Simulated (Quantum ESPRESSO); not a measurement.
# Simulated XPS, UPS and emission spectra of MnO2, part 11 of 28

What would valence photoemission of MnO2 look like, and what sets its shape?

Quantum ESPRESSO 7.5; DFT, PBE, plane waves, ultrasoft GBRV pseudopotentials, scalar-relativistic (the session's first sound run).

So far, absolute magnetization (μB): step 2 (the base run: self-consistent run) 6.19; step 6 (PBE+U ultrasoft GBRV) 6.87; step 10 (PBE+U ultrasoft GBRV, other starting moments) 6.43.

## 12. With PBEsol: self-consistent run

This step: DFT, PBEsol, plane waves, ultrasoft GBRV pseudopotentials, scalar-relativistic (Quantum ESPRESSO 7.5).

The run is repeated with PBEsol on the same cell, to see how much the levels hang on the functional.

scf.in

```
&control
  calculation = 'scf'
  prefix = 'pes'
  outdir = './tmp'
  pseudo_dir = './pp'
  tprnfor = .true.
  tstress = .true.
/
&system
  ibrav = 0
  nat = 6
  ntyp = 2
  ecutwfc = 40.0
  ecutrho = 200.0
  occupations = 'smearing'
  nbnd = 45
  smearing = 'fd'
  degauss = 0.00147
  nspin = 2
  starting_magnetization(1) = 0.267
/
&electrons
  conv_thr = 3.6e-08
  mixing_beta = 0.3
  electron_maxstep = 120
/
ATOMIC_SPECIES
Mn 54.9380 mn_pbesol_v1.5.uspp.F.UPF
O 15.9990 o_pbesol_v1.2.uspp.F.UPF
CELL_PARAMETERS angstrom
 4.398300000 0.000000000 0.000000000
 0.000000000 4.398300000 0.000000000
 0.000000000 0.000000000 2.873000000
ATOMIC_POSITIONS crystal
Mn 0.500000000 0.500000000 0.500000000
Mn 0.000000000 0.000000000 0.000000000
O 0.805150000 0.194850000 0.500000000
O 0.694850000 0.694850000 0.000000000
O 0.194850000 0.805150000 0.500000000
O 0.305150000 0.305150000 0.000000000
K_POINTS automatic
6 6 8 0 0 0
```

Command:

```sh
$ OMP_NUM_THREADS=1 mpirun -n 4 pw.x -nk 4 -in scf.in > scf.out
```

The program printed:

```text
[banner, memory and clock lines left out]
Program PWSCF v.7.5 starts

          URL

     Message from routine setup:
     using ibrav=0 with symmetry is DISCOURAGED, use correct ibrav instead

     G-vector sticks info

     bravais-lattice index     =            0
     lattice parameter (alat)  =       8.3116  a.u.
     unit-cell volume          =     375.0610 (a.u.)^3
     number of atoms/cell      =            6
     number of atomic types    =            2
     number of electrons       =        54.00
     number of Kohn-Sham states=           45
     kinetic-energy cutoff     =      40.0000  Ry
     charge density cutoff     =     200.0000  Ry
     scf convergence threshold =      3.6E-08
     mixing beta               =       0.3000
     number of iterations used =            8  plain     mixing
     Exchange-correlation= SLA  PW   PSX  PSC
                           (   1   4  10   8   0   0   0)

     celldm(1)=   8.311582  celldm(2)=   0.000000  celldm(3)=   0.000000
     celldm(4)=   0.000000  celldm(5)=   0.000000  celldm(6)=   0.000000

     crystal axes: (cart. coord. in units of alat)
               a(1) = (   1.000000   0.000000   0.000000 )
               a(2) = (   0.000000   1.000000   0.000000 )
               a(3) = (   0.000000   0.000000   0.653207 )

     reciprocal axes: (cart. coord. in units 2 pi/alat)
               b(1) = (  1.000000  0.000000  0.000000 )
               b(2) = (  0.000000  1.000000  0.000000 )
               b(3) = (  0.000000  0.000000  1.530908 )

     PseudoPot. # 1 for Mn read from file:
     ./pp/mn_pbesol_v1.5.uspp.F.UPF
     Pseudo is Ultrasoft + core correction, Zval = 15.0
     Generated by new atomic code, or converted to UPF format
     Using radial grid of  859 points,  6 beta functions with:
                l(1) =   0
                l(2) =   0
                l(3) =   1
                l(4) =   1
                l(5) =   2
                l(6) =   2
     Q(r) pseudized with  8 coefficients,  rinner =    0.950   0.950   0.950
                                                       0.950   0.950

     PseudoPot. # 2 for O  read from file:
     ./pp/o_pbesol_v1.2.uspp.F.UPF
     Pseudo is Ultrasoft + core correction, Zval =  6.0
     Generated by new atomic code, or converted to UPF format
     Using radial grid of  737 points,  5 beta functions with:
                l(1) =   0
                l(2) =   0
                l(3) =   1
                l(4) =   1
                l(5) =   2
     Q(r) pseudized with  8 coefficients,  rinner =    0.900   0.900   0.900
                                                       0.900   0.900

     atomic species   valence    mass     pseudopotential
     Mn               15.00    54.93800     Mn( 1.00)
     O                 6.00    15.99900     O ( 1.00)

     Starting magnetic structure
     atomic species   magnetization
     Mn              0.267
     O               0.000

     16 Sym. Ops., with inversion, found ( 8 have fractional translation)

   Cartesian axes

     site n.     atom                  positions (alat units)
         1        Mn     tau(   1) = (   0.5000000   0.5000000   0.3266035  )
         2        Mn     tau(   2) = (   0.0000000   0.0000000   0.0000000  )
         3        O      tau(   3) = (   0.8051500   0.1948500   0.3266035  )
         4        O      tau(   4) = (   0.6948500   0.6948500   0.0000000  )
         5        O      tau(   5) = (   0.1948500   0.8051500   0.3266035  )
         6        O      tau(   6) = (   0.3051500   0.3051500   0.0000000  )

     number of k points=    50  Fermi-Dirac smearing, width (Ry)=  0.0015
                       cart. coord. in units 2pi/alat
        k(    1) = (   0.0000000   0.0000000   0.0000000), wk =   0.0034722
        k(    2) = (   0.0000000   0.0000000   0.1913636), wk =   0.0069444
        k(    3) = (   0.0000000   0.0000000   0.3827271), wk =   0.0069444
        k(    4) = (   0.0000000   0.0000000   0.5740907), wk =   0.0069444
        k(    5) = (   0.0000000   0.0000000  -0.7654542), wk =   0.0034722
        k(    6) = (   0.0000000   0.1666667   0.0000000), wk =   0.0138889
        k(    7) = (   0.0000000   0.1666667   0.1913636), wk =   0.0277778
        k(    8) = (   0.0000000   0.1666667   0.3827271), wk =   0.0277778
        k(    9) = (   0.0000000   0.1666667   0.5740907), wk =   0.0277778
        k(   10) = (   0.0000000   0.1666667  -0.7654542), wk =   0.0138889
        k(   11) = (   0.0000000   0.3333333   0.0000000), wk =   0.0138889
        k(   12) = (   0.0000000   0.3333333   0.1913636), wk =   0.0277778
        k(   13) = (   0.0000000   0.3333333   0.3827271), wk =   0.0277778
        k(   14) = (   0.0000000   0.3333333   0.5740907), wk =   0.0277778
        k(   15) = (   0.0000000   0.3333333  -0.7654542), wk =   0.0138889
        k(   16) = (   0.0000000  -0.5000000   0.0000000), wk =   0.0069444
[...]
k(   43) = (   0.3333333  -0.5000000   0.3827271), wk =   0.0277778
        k(   44) = (   0.3333333  -0.5000000   0.5740907), wk =   0.0277778
        k(   45) = (   0.3333333  -0.5000000  -0.7654542), wk =   0.0138889
        k(   46) = (  -0.5000000  -0.5000000   0.0000000), wk =   0.0034722
        k(   47) = (  -0.5000000  -0.5000000   0.1913636), wk =   0.0069444
        k(   48) = (  -0.5000000  -0.5000000   0.3827271), wk =   0.0069444
        k(   49) = (  -0.5000000  -0.5000000   0.5740907), wk =   0.0069444
        k(   50) = (  -0.5000000  -0.5000000  -0.7654542), wk =   0.0034722

     Dense  grid:    17973 G-vectors     FFT dimensions: (  40,  40,  30)

     Smooth grid:    12801 G-vectors     FFT dimensions: (  36,  36,  24)

     Check: negative core charge=   -0.000051
     Generating pointlists ...
     new r_m :   0.1763 (alat units)  1.4651 (a.u.) for type    1
     new r_m :   0.1763 (alat units)  1.4651 (a.u.) for type    2

     Initial potential from superposition of free atoms

     starting charge      52.9998, renormalised to      54.0000
     Starting wfcs are   42 randomized atomic wfcs +    3 random wfcs

     per-process dynamical memory:    53.5 Mb

     Self-consistent Calculation

     iteration #  1     ecut=    40.00 Ry     beta= 0.30
     Davidson diagonalization with overlap
     ethr =  1.00E-02,  avg # of iterations =  5.1

     total energy              =    -550.09451947 Ry
     estimated scf accuracy    <       4.57834685 Ry

     total magnetization       =     6.00 Bohr mag/cell
     absolute magnetization    =     6.17 Bohr mag/cell

     iteration #  2     ecut=    40.00 Ry     beta= 0.30
     Davidson diagonalization with overlap
     ethr =  8.48E-03,  avg # of iterations =  1.7

     total energy              =    -550.50607618 Ry
     estimated scf accuracy    <       3.70306285 Ry

     total magnetization       =     4.83 Bohr mag/cell
     absolute magnetization    =     5.11 Bohr mag/cell

     iteration #  3     ecut=    40.00 Ry     beta= 0.30
     Davidson diagonalization with overlap
     ethr =  6.86E-03,  avg # of iterations =  1.0

     total energy              =    -551.11883843 Ry
     estimated scf accuracy    <       0.59312000 Ry

     total magnetization       =     6.00 Bohr mag/cell
     absolute magnetization    =     6.31 Bohr mag/cell

     iteration #  4     ecut=    40.00 Ry     beta= 0.30
     Davidson diagonalization with overlap
     ethr =  1.10E-03,  avg # of iterations =  1.4

     total energy              =    -551.21476440 Ry
     estimated scf accuracy    <       0.08726185 Ry

     total magnetization       =     5.99 Bohr mag/cell
     absolute magnetization    =     6.28 Bohr mag/cell

     iteration #  5     ecut=    40.00 Ry     beta= 0.30
     Davidson diagonalization with overlap
     ethr =  1.62E-04,  avg # of iterations =  1.6

     total energy              =    -551.22824811 Ry
     estimated scf accuracy    <       0.01306810 Ry

     total magnetization       =     6.00 Bohr mag/cell
     absolute magnetization    =     6.27 Bohr mag/cell

     iteration #  6     ecut=    40.00 Ry     beta= 0.30
     Davidson diagonalization with overlap
     ethr =  2.42E-05,  avg # of iterations =  3.0

     total energy              =    -551.23181429 Ry
     estimated scf accuracy    <       0.02035861 Ry

     total magnetization       =     5.99 Bohr mag/cell
     absolute magnetization    =     6.22 Bohr mag/cell

     iteration #  7     ecut=    40.00 Ry     beta= 0.30
     Davidson diagonalization with overlap
     ethr =  2.42E-05,  avg # of iterations =  1.0

     total energy              =    -551.23227580 Ry
     estimated scf accuracy    <       0.00228219 Ry

     total magnetization       =     6.00 Bohr mag/cell
     absolute magnetization    =     6.22 Bohr mag/cell

     iteration #  8     ecut=    40.00 Ry     beta= 0.30
     Davidson diagonalization with overlap
     ethr =  4.23E-06,  avg # of iterations =  1.8

     total energy              =    -551.23268850 Ry
     estimated scf accuracy    <       0.00029052 Ry

     total magnetization       =     6.00 Bohr mag/cell
     absolute magnetization    =     6.20 Bohr mag/cell

     iteration #  9     ecut=    40.00 Ry     beta= 0.30
     Davidson diagonalization with overlap
     ethr =  5.38E-07,  avg # of iterations =  1.5

     total energy              =    -551.23274645 Ry
     estimated scf accuracy    <       0.00003777 Ry

     total magnetization       =     6.00 Bohr mag/cell
     absolute magnetization    =     6.19 Bohr mag/cell

     iteration # 10     ecut=    40.00 Ry     beta= 0.30
     Davidson diagonalization with overlap
     ethr =  6.99E-08,  avg # of iterations =  1.5

     total energy              =    -551.23275874 Ry
     estimated scf accuracy    <       0.00000097 Ry

     total magnetization       =     6.00 Bohr mag/cell
     absolute magnetization    =     6.19 Bohr mag/cell

     iteration # 11     ecut=    40.00 Ry     beta= 0.30
     Davidson diagonalization with overlap
     ethr =  1.80E-09,  avg # of iterations =  2.0

     total energy              =    -551.23275977 Ry
     estimated scf accuracy    <       0.00000191 Ry

     total magnetization       =     6.00 Bohr mag/cell
     absolute magnetization    =     6.19 Bohr mag/cell

     iteration # 12     ecut=    40.00 Ry     beta= 0.30
     Davidson diagonalization with overlap
     ethr =  1.80E-09,  avg # of iterations =  1.3

     total energy              =    -551.23276036 Ry
     estimated scf accuracy    <       0.00000018 Ry

     total magnetization       =     6.00 Bohr mag/cell
     absolute magnetization    =     6.19 Bohr mag/cell

     iteration # 13     ecut=    40.00 Ry     beta= 0.30
     Davidson diagonalization with overlap
     ethr =  3.32E-10,  avg # of iterations =  1.0

     Magnetic moment per site  (integrated on atomic sphere of radius R)
     atom   1 (R=0.176)  charge= 11.6425  magn=  2.3937
     atom   2 (R=0.176)  charge= 11.6425  magn=  2.3937
     atom   3 (R=0.176)  charge=  5.1975  magn=  0.0934
     atom   4 (R=0.176)  charge=  5.1975  magn=  0.0934
     atom   5 (R=0.176)  charge=  5.1975  magn=  0.0934
     atom   6 (R=0.176)  charge=  5.1975  magn=  0.0934

     End of self-consistent calculation

     Number of k-points >= 100: set verbosity='high' to print the bands.

     the Fermi energy is    10.8069 ev

!    total energy              =    -551.23276076 Ry
     estimated scf accuracy    <          1.3E-09 Ry
     smearing contrib. (-TS)   =      -0.00007159 Ry
     internal energy E=F+TS    =    -551.23268917 Ry

     The total energy is F=E-TS. E is the sum of the following terms:
     one-electron contribution =    -262.65223942 Ry
     hartree contribution      =     158.50246792 Ry
     xc contribution           =     -81.20988515 Ry
     ewald contribution        =    -365.87303251 Ry

     total magnetization       =     6.00 Bohr mag/cell
     absolute magnetization    =     6.19 Bohr mag/cell

     convergence has been achieved in  13 iterations

     Forces acting on atoms (cartesian axes, Ry/au):

     atom    1 type  1   force =     0.00000000    0.00000000   -0.00000000
     atom    2 type  1   force =     0.00000000    0.00000000   -0.00000000
     atom    3 type  2   force =     0.00095457   -0.00095457    0.00000000
     atom    4 type  2   force =    -0.00095457   -0.00095457    0.00000000
     atom    5 type  2   force =    -0.00095457    0.00095457    0.00000000
     atom    6 type  2   force =     0.00095457    0.00095457   -0.00000000

     Total force =     0.002700     Total SCF correction =     0.000006

     Computing stress (Cartesian axis) and pressure

          total   stress  (Ry/bohr**3)                   (kbar)     P=      -23.69
  -0.00009416   0.00000000   0.00000000          -13.85        0.00        0.00
   0.00000000  -0.00009416   0.00000000            0.00      -13.85        0.00
   0.00000000   0.00000000  -0.00029474            0.00        0.00      -43.36

     XML data file, charge density, pseudopotentials, collected wavefunctions

                                        0.00s GPU  (     994 calls)
```

The job ended after 34 s (4 MPI ranks of Arm Neoverse V2, shared host; 2.3 min of CPU time).

Numbers from this step:

| Item | Value |
| --- | --- |
| free energy | -7499.9038 eV |
| Fermi energy | 10.81 eV |
| pressure | -2.369 GPa |
| absolute magnetization | 6.19 μB |
| magnetization | 6 μB |
| site moments | 2.394, 2.394, 0.0934, 0.0934, 0.0934, 0.0934 μB |

The value for the absolute magnetization stays at 6.19 μB, as in step 2 (changed since: PBEsol ultrasoft GBRV and potentials gbrv-PBEsol-1.5).

(Part 11 of 28 ends here.)

[Logs are printed without paths, hosts, clocks, repeated set-up lines and the standing remarks that a program may print on its own settings, such as how far it seeks lower states.]

[Hosts, paths, dates, database ids (printed as entryN), source tags and the programs' standing remarks are cut or masked in the printed files.]

[Maps of the electrostatic potential energy from the unnamed code leave out the sawtooth potential of an applied field or a dipole correction, so their vacuum need not be flat; work functions include it.]

[Peak lists hold at most the 14 tallest peaks of each spectrum; further lines can be left out.]
